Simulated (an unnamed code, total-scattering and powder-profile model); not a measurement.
## Cell from a noisy scan: BiMo

Simulated profile: kinematic lines, pseudo-Voigt shape with a Gaussian part from the instrument and a Lorentzian part 0.9λ/(D cos θ) + 4ε tan θ from the sample; no absorption or asymmetry.

Set-up: Co Kα1+Kα2 X-rays, λ = 1.789 Å (Kα1); 5° to 110° in steps of 0.02°; instrument width H² = U tan²θ + V tan θ + W with U = 0.0039, V = -0.0036, W = 0.00422 deg²; strongest peak 30000 counts, Poisson noise, background 5 % of it at low angle. The phase is pure BiMo. A made-up structure: cell and coordinates come from a PBE relaxation of a made-up starting structure. Peaks picked from the smoothed scan:

| 2θ (°) | height | FWHM (°) |
| --- | --- | --- |
| 22.961 | 20.8 | 0.101 |
| 35.440 | 11.5 | 0.135 |
| 37.901 | 37.0 | 0.143 |
| 42.642 | 100.0 | 0.155 |
| 44.766 | 5.4 | 0.168 |
| 46.894 | 18.3 | 0.167 |
| 60.121 | 4.0 | 0.126 |
| 61.803 | 13.6 | 0.270 |
| 61.955 | 13.2 | 0.072 |
| 67.003 | 2.1 | 0.267 |
| 71.706 | 14.8 | 0.130 |
| 71.883 | 8.2 | 0.062 |
| 74.986 | 6.2 | 0.134 |
| 75.162 | 3.4 | 0.077 |
| 79.632 | 1.5 | 0.143 |
| 81.001 | 3.0 | 0.047 |
| 81.182 | 5.8 | 0.174 |
| 81.381 | 2.9 | 0.055 |
| 84.122 | 8.2 | 0.149 |
| 84.338 | 4.6 | 0.075 |
| 85.611 | 2.2 | 0.157 |
| 93.293 | 5.9 | 0.171 |
| 93.552 | 3.4 | 0.089 |
| 99.223 | 2.6 | 0.192 |
| 105.455 | 1.1 | 0.241 |
| 108.630 | 4.5 | 0.111 |
| 108.926 | 6.2 | 0.247 |
| 109.275 | 2.5 | 0.087 |

Picked widths are read at half the prominence, so those of peaks with close neighbours or at the end of the range are artefacts. Some picked peaks are Kα2 partners.

Q: What cell do the peaks give, and how far can it be trusted?

On orthorhombic axes (1/d² = h²/a² + k²/b² + l²/c²) the peaks free of neighbours at other d are 22.961° = 001, 35.440° = 110, 37.901° = 020, 42.642° = 111, 44.766° = 021, 46.894° = 002, 60.121° = 112, 71.706° = 131, 74.986° = 220, 79.632° = 221, 84.122° = 113, 93.293° = 222, 99.223° = 042, 105.455° = 004. Least squares on the picked positions gives a = 3.4753 Å, b = 5.5091 Å, c = 4.4963 Å, r.m.s. 0.0040° in 2θ. The other picked peaks are weak, overlap or lie at the end of the range, and are left out of the fit. Where Kα1 and Kα2 aren't resolved the maximum lies above the Kα1 position, which biases the cell low.

The simulation used a = 3.4752 Å, b = 5.5095 Å, c = 4.4965 Å in Cmmm, with microstrain 0.0005; 28 lines above 0.2 % of the strongest lie in the range and 28 maxima were picked. The fitted edges miss the true ones by up to 0.0003 Å.

All indices obey h+k=2n, so the lattice is C-centred (C). The space group sets no further condition on zones or rows. Absences alone leave C222, Cmm2, C2mm, Cm2m and Cmmm; intensities must choose among them.

Measured cost: 15 s on 4 threads of Arm Neoverse N1, shared host (unnamed code, cell relaxation, PBE, BiMo, 2 atoms, k-mesh 9×9×5, cutoff 420 eV).

[A formula made up here can match a known compound.]
